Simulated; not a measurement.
# 2H-CrSTe bilayer, 2H (AA'): dipole of the cell against applied field, fitted and tested on a withheld row

System: 2H-CrSTe bilayer, 2H (AA'), 2 Te, 2 Cr and 2 S in the cell. Cell as run: a = 3.188, b = 3.188, c = 27.231 Å, angles 90.0, 90.0, 120.0°, 6 atoms. From the study “2H-CrSTe bilayer (2H stacking) in a perpendicular field”.

Method: plane-wave DFT, PBEsol-D3(BJ), built-in PAW; response to a field along the normal, atoms held. The program's warnings: xc potential rough in thin density. There is no gap over 0.03 eV, with or without the field. The main runs have no spin polarisation; a magnetic state could lie lower and would change these results. The field series itself is without spin-orbit coupling.

Results; the value marked ? is withheld:

| applied field (V/Å) | dipole of the cell (e·Å) |
| --- | --- |
| -0.3 | -0.2666 |
| -0.1 | ? |
| 0 | -0.0952 |
| 0.1 | -0.0379 |
| 0.5 | 0.1915 |

Q: Choose a law, fit it, and give the withheld dipole of the cell (applied field = -0.1 V/Å).

**Law.** In a weak field the induced dipole is proportional to the field, so the points should lie on a straight line whose intercept is the permanent dipole. In symbols, p = c0 + c1 F, with dipole of the cell in e·Å.

**Fit.** Least squares on 4 rows: the means are 0.075 for F and -0.05205 for the value; the sums about the means are Sxx = 0.3275 and Sxy = 0.187555. So c1 = Sxy/Sxx = 0.572687 and c0 = -0.05205 − c1 × 0.075 = -0.095002.

| applied field (V/Å) | computed | fit | computed − fit |
| --- | --- | --- | --- |
| -0.3 | -0.2666 | -0.26681 | 0.00021 |
| 0 | -0.0952 | -0.09500 | -0.00020 |
| 0.1 | -0.0379 | -0.03773 | -0.00017 |
| 0.5 | 0.1915 | 0.19134 | 0.00016 |

The slope, 0.573 e Å²/V, is the response of the cell; times 14.40 eV Å it is a polarisability volume α of 8.25 Å³. Over the cell's area of 8.8 Å², 4πα/A = 11.8 Å, which in a slab model is d (1 − 1/ε).

**Prediction.** At applied field = -0.1 V/Å the law predicts -0.15227 e·Å. The computed value is -0.1523 e·Å, within one unit of its last digit of the prediction. The row lies between fitted rows, so this is an interpolation. The miss is of the size of the rounding of the printed values.

Wall times in the study that this comes from, which may hold more runs than are used here (PBEsol-D3(BJ), CrTeS, 6 atoms, k-mesh 18×18×1, cutoff 420 eV), all on 4 threads of Intel Xeon Platinum 8488C (Sapphire Rapids), shared host:

| run | runs | wall time |
| --- | --- | --- |
| SCF, bands and DOS | 2 | 24 to 26 s each |
| SCF and bands | 3 | 14 to 15 s each |

[Hosts, paths, dates, database ids (printed as entryN), source tags and the programs' standing remarks are cut or masked in the printed files.]

[Maps of the electrostatic potential energy from the program leave out the sawtooth potential of an applied field or a dipole correction, so their vacuum need not be flat; planar profiles and work functions include it.]
